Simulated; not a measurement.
# How well the gap of SnS2/SnS2/SnS2 (1T multilayer) can be computed, part 2 of 2

Wanted: the gap of SnS2/SnS2/SnS2 (1T multilayer) by functionals, hybrids and G0W0, carried to the basis limit, with what remains uncertain.

Density functionals, hybrids, G0W0, plane waves, PAW. Known limits of the many-body steps: not at the basis limit; coarse mesh for a sheet; no spin-orbit coupling.

So far. Step 3 (PBE bands): The gap is indirect, with the least direct gap 0.25 eV higher. Step 4 (PBE+SOC): The gap is that of PBE.

## Step 5: HSE06

The screened hybrid is the usual rung above semilocal functionals: a quarter of exact exchange, cut off beyond a few ångström.

This step: DFT, HSE06, plane waves, PAW; PAW set soft_1.

input.yaml

```yaml
crystal:
  lattice:
    - [3.6694290273, 0.0, 0.0]
    - [-1.8347145136, 3.177818755, 0.0]
    - [0.0, 0.0, 52.4]
  atoms:
    - { symbol: Sn, position: [0.0, 0.0, 0.3889568401] }
    - { symbol: S, position: [0.3333333333, 0.6666666667, 0.4171788905] }
    - { symbol: S, position: [0.6666666667, 0.3333333333, 0.3606875406] }
    - { symbol: Sn, position: [0.0, 0.0, 0.5] }
    - { symbol: S, position: [0.3333333333, 0.6666666667, 0.5282058993] }
    - { symbol: S, position: [0.6666666667, 0.3333333333, 0.4717941007] }
    - { symbol: Sn, position: [0.0, 0.0, 0.6110431599] }
    - { symbol: S, position: [0.3333333333, 0.6666666667, 0.6393124594] }
    - { symbol: S, position: [0.6666666667, 0.3333333333, 0.5828211095] }
  periodic: [true, true, false]
kpoints:
  mp_grid: { grid: [6, 6, 1] }
  band_path:
    path:
      - [0.0, 0.0, 0.0]
      - [0.5, 0.0, 0.0]
      - [0.3333333333, 0.3333333333, 0.0]
      - [0.1, 0.1, 0.0]
      - [0.45, 0.0, 0.0]
    npoints: 1
hamiltonian:
  xc: hse06
  pseudopotentials: { kind: paw, paw: { folder: soft_1 } }
scf:
  occupations: { method: fixed }
  n_extra_bands: 7
output:
  eigenvalues: true
```

Launch:

```
$ dft run input.yaml --threads 3 --pin off --max-ram 92160MiB --backend cuda --events-out ev --progress --plain --runs-dir out --devices 1 --max-vram 13GiB
```

Numbers of over 12 decimals in the logs are rounded to 6 here.

The log of the run:

```text
[...]
GPUs: using 1 of 1 available (devices: 1).
[...]
davidson cushion auto → on  (no smearing: the cushion is to keep the highest requested band from converging to the state above it; pin scf.eigensolver.cushion to override)
[...]
GPU FFT provider: cuFFT
GPU libraries: cuBLAS 13.8.2, cuFFT 12.4.0, cuSOLVER 12.3.4
Crystal: 9 atoms, lattice volume = 611.025 Å³
Basis set: ecut = 420 eV, 11923 PW (Γ)
[...]
k-point 0: bands = [... 35 lower, -7.5195, -7.5195, -7.4763, -7.4763, -4.3698, -3.9204, -3.4461, -2.6874, ... 3 higher]
  k-point 1: bands = [... 35 lower, -7.5369, -7.4365, -7.4245, -7.3458, -3.6845, -3.5318, -3.3837, -1.8202, ... 3 higher]
  k-point 2: bands = [... 35 lower, -7.7530, -7.6772, -7.5966, -7.4726, -4.6684, -4.4255, -4.2480, -1.5631, ... 3 higher]
  k-point 6: bands = [... 35 lower, -8.1567, -8.1567, -7.7338, -7.7338, -4.2780, -3.8424, -3.4062, -0.6883, ... 3 higher]
  the weakly bound empty levels are not read free of the cell's end (exact_exchange)
[key lines of the parts left out:]
Free energy (F): -23504.158466 eV
Fermi energy:    -7.345830 eV
```

Wall time 50 s (1 × NVIDIA H100 80GB HBM3 (shared by 6 runs) with 3 threads of AMD EPYC 7R13 (Zen 3), shared host); peak memory 1.7 GiB.

Numbers from this step:

```
gap                             : 2.327 eV
valence top at                  : k = (0.100, 0.100, 0.000)
conduction bottom at            : k = (0.450, 0.000, 0.000)
least direct gap                : 2.549 eV
ionisation potential (top face) : 7.337 eV
electron affinity (top face)    : 5.010 eV
```

The gap stands +0.86 eV against PBE.

## Step 6: G0W0, 6×6×1 mesh, 325 empty bands, screening to 38 eV, PAW set soft_1 files

G0W0 replaces the xc potential by the self-energy, built once from these orbitals. Only a window of levels is corrected, while the sums run over the empty bands that the input names. This step takes PAW set soft_1 files.

This step: G0W0 on PBE, plane waves, PAW; PAW set soft_1.

Edit input.yaml of step 5 so:

```diff
@@ -18,12 +18,4 @@
   mp_grid: { grid: [6, 6, 1] }
-  band_path:
-    path:
-      - [0.0, 0.0, 0.0]
-      - [0.5, 0.0, 0.0]
-      - [0.3333333333, 0.3333333333, 0.0]
-      - [0.1, 0.1, 0.0]
-      - [0.45, 0.0, 0.0]
-    npoints: 1
 hamiltonian:
-  xc: hse06
+  xc: pbe
   pseudopotentials: { kind: paw, paw: { folder: soft_1 } }
@@ -31,4 +23,7 @@
   occupations: { method: fixed }
-  n_extra_bands: 7
-output:
-  eigenvalues: true
+gw:
+  n_empty_bands: 325
+  ecut_chi: 38
+  qp_bands: [v3, c3]
+  qp_kpoints: band_edges
+  screening: { model: contour_deformation }
```

The log of the run:

```text
GPUs: using 1 of 1 available (devices: 1).
[...]
GPU FFT provider: cuFFT
GPU libraries: cuBLAS 13.8.2, cuFFT 12.4.0, cuSOLVER 12.3.4
Crystal: 9 atoms, lattice volume = 611.025 Å³
Basis set: ecut = 420 eV, 11923 PW (Γ)
Bands: 48, of which v1, the nominal top of the filled ones, is band 39 counted from 1 (38 counted from 0)
Symmetry: 12 space group operations
[...]
k-points: 7 of 36
[...]
1    38     -6.7550   -18.1318     2.5390   -15.4908  0.7387    -6.8572    -6.8570  root
[...]
6    39     -7.0430   -18.0380     2.5355   -15.3547  0.7337    -7.1913    -7.1908  root
     6    40     -4.5340   -10.7503    -2.9024   -14.5694  0.7655    -3.6003    -3.6173  root
     6    41     -4.1428   -11.1388    -3.0522   -15.2073  0.7553    -3.0973    -3.1264  root
     6    42     -3.7566   -11.6416    -3.2695   -15.9839  0.7459    -2.6432    -2.6838  root
[key lines of the parts left out:]
SCF converged after 10 iterations
Free energy (F): -23488.525537 eV
Fermi energy:    -6.728701 eV
```

Elapsed: 30 s, on 1 × NVIDIA H100 80GB HBM3 (shared by 6 runs) with 3 threads; peak memory 1.9 GiB.

This step gave:

```yaml
bands_summed: 364
plane_waves_in_the_screening_matrix: 299
g0w0_gap_on_the_mesh: 2.437 eV
k_of_the_valence_top: 0, 0.1667, 0
k_of_the_conduction_bottom: 0, -0.5, 0
starting_gap_on_the_mesh: 1.527 eV
least_direct_g0w0_gap_on_the_computed_points: 2.678 eV
```

The gap on the mesh goes from 1.53 eV to 2.44 eV, a correction of +0.91 eV. Between the two edge states, bare exchange in place of the xc potential would open the gap by 5.88 eV, and correlation takes back 4.97 eV. The start differs from the 1.47 eV found before because this mesh misses an edge.

## Step 7: G0W0, 6×6×1 mesh, 812 empty bands, screening to 70 eV, PAW set soft_1 files

Another rung: the empty bands reach about as high as the screening cutoff, so the two stay in balance.

Edit input.yaml of step 6 so:

```diff
@@ -23,5 +23,6 @@
   occupations: { method: fixed }
+  convergence: { dr2_threshold: 1.0e-10 }
 gw:
-  n_empty_bands: 325
-  ecut_chi: 38
+  n_empty_bands: 812
+  ecut_chi: 70.0
   qp_bands: [v3, c3]
```

The log of the run:

```text
GPUs: using 1 of 1 available (devices: 1).
[...]
GPU FFT provider: cuFFT
GPU libraries: cuBLAS 13.8.2, cuFFT 12.4.0, cuSOLVER 12.3.4
Crystal: 9 atoms, lattice volume = 611.025 Å³
Basis set: ecut = 420 eV, 11923 PW (Γ)
Bands: 48, of which v1, the nominal top of the filled ones, is band 39 counted from 1 (38 counted from 0)
Symmetry: 12 space group operations
[...]
k-points: 7 of 36
[...]
GPU buffer pool allocated for 225000 grid points (all kernels)
[...]
SCF iter   1: F=—  HF=-23490.060615 eV  |F-HF|=—  |Δ(HF+E_count)|=         —  Δρ=2.34e-2  dr2=5.34e0  ethr=3.10e-3  ⟨swp⟩=8.0  Hψ=1699  notcnv=0  defer=45
[...]
SCF iter  13: F=-23488.525537 eV  HF=-23488.525537 eV  |F-HF|=3.75e-10  |Δ(HF+E_count)|=  2.58e-10  Δρ=5.66e-8  dr2=4.41e-11  ethr=1.00e-12  ⟨swp⟩=24.7  Hψ=2829  notcnv=0
SCF 1 converged in 13 iterations: F = -23488.525537 eV  dr2 = 4.41e-11
[...]
G₀W₀ screening: q 1/7
[... further progress lines ...]
SCF converged after 13 iterations
Free energy (F): -23488.525537 eV
[...]
Internal energy: -23488.525537 eV  (E = F + TS)
E sigma→0 (E₀):  -23488.525537 eV
Fermi energy:    -6.728829 eV
[...]
--- Band table (eV; the first three rows and the last of 7) ---
  k-point 0: bands = [... 35 lower, -6.8876, -6.8735, -6.8487, -6.8487, -4.6452, -4.1975, -3.7552, -2.9804, ... 5 higher]
  k-point 1: bands = [... 35 lower, -6.9062, -6.8004, -6.7552, -6.7288, -3.9842, -3.8453, -3.7107, -2.1710, ... 5 higher]
  k-point 2: bands = [... 35 lower, -7.1021, -6.9813, -6.9557, -6.8424, -4.8884, -4.6569, -4.4921, -1.9340, ... 5 higher]
  k-point 6: bands = [... 35 lower, -7.4329, -7.4329, -7.0432, -7.0432, -4.5342, -4.1428, -3.7568, -1.1105, ... 5 higher]
[...]
bands read: the sum over 851 bands ends inside a degenerate multiplet in 1 slot, whose members it reads at an even weight; the widest, k=0: bands 851 to 852 (counted from 1) at 1/2 each
[...]
0    37     -6.8735   -17.8547     2.2272   -15.2380  0.7303    -7.2668    -7.2631  root
     0    38     -6.8487   -18.2987     1.9760   -15.9669  0.7323    -7.2073    -7.2044  root
     0    39     -6.8487   -18.2987     1.9760   -15.9669  0.7323    -7.2073    -7.2044  root
     0    40     -4.6452   -11.7492    -3.0950   -15.4099  0.7755    -4.0751    -4.0796  root
     0    41     -4.1975   -11.8598    -3.1493   -15.6484  0.7674    -3.5509    -3.5583  root
     0    42     -3.7552   -12.0741    -3.3846   -16.1357  0.7608    -3.0684    -3.0782  root
     1    37     -6.8004   -18.2119     1.9936   -15.8431  0.7303    -7.1788    -7.1755  root
     1    38     -6.7552   -18.1318     2.2396   -15.4908  0.7314    -7.1603    -7.1565  root
     1    39     -6.7288   -18.2710     1.9702   -15.9481  0.7338    -7.0842    -7.0816  root
     1    40     -3.9842   -11.6522    -3.3498   -15.6736  0.7574    -3.3030    -3.3127  root
     1    41     -3.8453   -11.7932    -3.3875   -15.8889  0.7523    -3.1249    -3.1371  root
     1    42     -3.7107   -11.9202    -3.4754   -16.1032  0.7510    -2.9902    -3.0031  root
     2    37     -6.9813   -17.9814     2.2811   -15.2702  0.7281    -7.4162    -7.4113  root
     2    38     -6.9557   -18.1414     2.0659   -15.6759  0.7277    -7.3593    -7.3553  root
     2    39     -6.8424   -18.2351     2.0251   -15.8389  0.7320    -7.2166    -7.2135  root
     2    40     -4.8884   -10.8920    -3.1097   -14.5806  0.7656    -4.3043    -4.3095  root
     2    41     -4.6569   -10.8808    -3.1943   -14.6984  0.7612    -4.0265    -4.0337  root
     2    42     -4.4921   -10.7557    -3.3213   -14.6833  0.7629    -3.8787    -3.8858  root
     3    37     -7.2149   -18.0316     2.1960   -15.4290  0.7251    -7.6260    -7.6215  root
     3    38     -7.0552   -18.1260     2.1086   -15.6059  0.7261    -7.4711    -7.4667  root
     3    39     -6.9279   -18.2280     2.0597   -15.7868  0.7308    -7.3129    -7.3094  root
     3    40     -5.2014   -10.9178    -3.0046   -14.4716  0.7660    -4.6479    -4.6522  root
     3    41     -5.1910   -10.6995    -3.0217   -14.2835  0.7661    -4.6238    -4.6286  root
     3    42     -5.0030   -11.0506    -3.0119   -14.6135  0.7656    -4.4474    -4.4521  root
[...]
5    41     -4.3549   -11.3488    -3.2328   -15.2518  0.7531    -3.6748    -3.6848  root
     5    42     -4.2225   -11.4962    -3.3188   -15.4854  0.7520    -3.5421    -3.5521  root
     6    37     -7.4329   -17.7178     2.4119   -14.8255  0.7161    -7.9211    -7.9132  root
     6    38     -7.0432   -18.0380     2.2618   -15.3547  0.7265    -7.4692    -7.4646  root
     6    39     -7.0432   -18.0380     2.2618   -15.3547  0.7265    -7.4692    -7.4646  root
     6    40     -4.5342   -10.7503    -3.2099   -14.5694  0.7597    -3.9184    -3.9250  root
     6    41     -4.1428   -11.1388    -3.3720   -15.2073  0.7491    -3.4348    -3.4464  root
     6    42     -3.7568   -11.6416    -3.6074   -15.9839  0.7392    -3.0046    -3.0219  root
```

Wall time 70 s (1 × NVIDIA H100 80GB HBM3 (shared by 6 runs) with 3 threads); peak memory 3.4 GiB.

This step gave:

```
bands summed                                 : 851
plane waves in the screening matrix          : 869
q-points in the mesh                         : 36
G0W0 gap on the mesh                         : 2.429 eV
k of the valence top                         : 0, 0.1667, 0
k of the conduction bottom                   : 0, -0.5, 0
starting gap on the mesh                     : 1.527 eV
Z at the valence top                         : 0.7338
Z at the conduction bottom                   : 0.7660
least direct G0W0 gap on the computed points : 2.657 eV
```

Against the run with 6×6×1 mesh, 325 empty bands, screening to 38 eV, PAW set soft_1 files, the gap moves by −0.007 eV.

Limits: finite bands, cutoff and mesh; coarse mesh for a sheet; no spin-orbit coupling. v1 is the top filled band, c1 the lowest empty one. The levels before and after the correction (eV, zero at the valence-band top of each column):

|  | conduction bottom | valence top |
| --- | --- | --- |
| Kohn-Sham | 1.53 | 0.00 |
| G0W0 | 2.43 | 0.00 |

|  | level | occupation | energy (eV) |
| --- | --- | --- | --- |
| Kohn-Sham | (0 0.167 0) v3 | 2 | -0.072 |
| Kohn-Sham | (0 0.167 0) v2 | 2 | -0.026 |
| Kohn-Sham | (0 0.167 0) v1 | 2 | 0.000 |
| Kohn-Sham | (0 0.167 0) c1 | 0 | 2.745 |
| Kohn-Sham | (0 0.167 0) c2 | 0 | 2.884 |
| Kohn-Sham | (0 0.167 0) c3 | 0 | 3.018 |
| Kohn-Sham | (0 -0.5 0) v3 | 2 | -0.486 |
| Kohn-Sham | (0 -0.5 0) v2 | 2 | -0.326 |
| Kohn-Sham | (0 -0.5 0) v1 | 2 | -0.199 |
| Kohn-Sham | (0 -0.5 0) c1 | 0 | 1.527 |
| Kohn-Sham | (0 -0.5 0) c2 | 0 | 1.538 |
| Kohn-Sham | (0 -0.5 0) c3 | 0 | 1.726 |
| G0W0 | (0 0.167 0) v3 | 2 | -0.094 |
| G0W0 | (0 0.167 0) v2 | 2 | -0.075 |
| G0W0 | (0 0.167 0) v1 | 2 | 0.000 |
| G0W0 | (0 0.167 0) c1 | 0 | 3.769 |
| G0W0 | (0 0.167 0) c2 | 0 | 3.944 |
| G0W0 | (0 0.167 0) c3 | 0 | 4.078 |
| G0W0 | (0 -0.5 0) v3 | 2 | -0.540 |
| G0W0 | (0 -0.5 0) v2 | 2 | -0.385 |
| G0W0 | (0 -0.5 0) v1 | 2 | -0.228 |
| G0W0 | (0 -0.5 0) c1 | 0 | 2.429 |
| G0W0 | (0 -0.5 0) c2 | 0 | 2.453 |
| G0W0 | (0 -0.5 0) c3 | 0 | 2.630 |

How the two edges are built up, in eV (the quasiparticle level is the starting level plus Σx plus Σc less Vxc):

```csv
run,edge,start,Σx,Σc,Vxc,Z,QP
364 bands,valence top,-6.73,-18.27,2.26,-15.95,0.74,-6.79
364 bands,conduction bottom,-5.20,-10.92,-2.70,-14.47,0.77,-4.35
851 bands,valence top,-6.73,-18.27,1.97,-15.95,0.73,-7.08
851 bands,conduction bottom,-5.20,-10.92,-3.00,-14.47,0.77,-4.65
```

## Step 8: The ladder

Times are wall times on 1 × NVIDIA H100 80GB HBM3 (shared by 6 runs) with 3 threads of AMD EPYC 7R13 (Zen 3), shared host, good to a factor of about two. G0W0 rows are gaps on the mesh, lowered by the amount that the mesh misses the start's edges, a rough step that assumes the same correction there.

```csv
level,gap (eV),least direct gap (eV),time
PBE,1.47,1.72,10 s
PBE+SOC,1.47,1.72,9.7 s
HSE06,2.33,2.55,50 s
G0W0@PBE (325 empty bands),2.38,-,30 s
G0W0@PBE (812 empty bands),2.37,-,70 s
```

## Step 9: Adding up the best estimate

| term | eV | running total (eV) |
| --- | --- | --- |
| G0W0 on the mesh, top rung | 2.429 | 2.429 |
| to the limit, by a line in one over the bands through the two top rungs | −0.005 | 2.424 |
| band edges off the mesh | −0.055 | 2.368 |
| spin-orbit change, from PBE | +0.002 | 2.371 |

## Step 10: Outcome

- PBE gap: 1.47 eV, indirect
- HSE06: 2.33 eV
- G0W0, top rung on the mesh: 2.43 eV
- best estimate, G0W0@PBE with spin-orbit change: 2.37 eV
- GW settings of the top rung: 6×6×1 mesh, 812 empty bands, screening to 70 eV, PAW set soft_1 files
- known limits: one-shot GW, static lattice; one k mesh, untested; coarse mesh for a sheet

The best estimate for G0W0@PBE is 2.37 eV, indirect by PBE+SOC, against 1.47 eV at the start (both with spin-orbit coupling). The limit rests on the two highest rungs, unchecked by another pair. The term for edges off the mesh assumes that the correction there equals that on the mesh, which is rough. Among the functionals HSE06 comes nearest: −0.04 eV from the estimate. All runs took 3.1 min, 54 % of it in G0W0. The mesh in the plane is coarse for a sheet; gap and any exciton binding can still move on denser ones.

[Paths, hosts, dates, memory and timing lines, banners, echoed tables and standing remarks are left out of the program output.]

[Logs are printed without paths, hosts, clocks, repeated set-up lines and the standing remarks that a program may print on its own settings, such as how far it seeks lower states.]

[Runs of the session that timed out or met a known fault of the program may be left out.]

[Cells called generated may have been cut or substituted from an entry of the Crystallography Open Database or the Materials Project.]

[Hosts, paths, dates, database ids (printed as entryN), source tags and the programs' standing remarks are cut or masked in the printed files.]
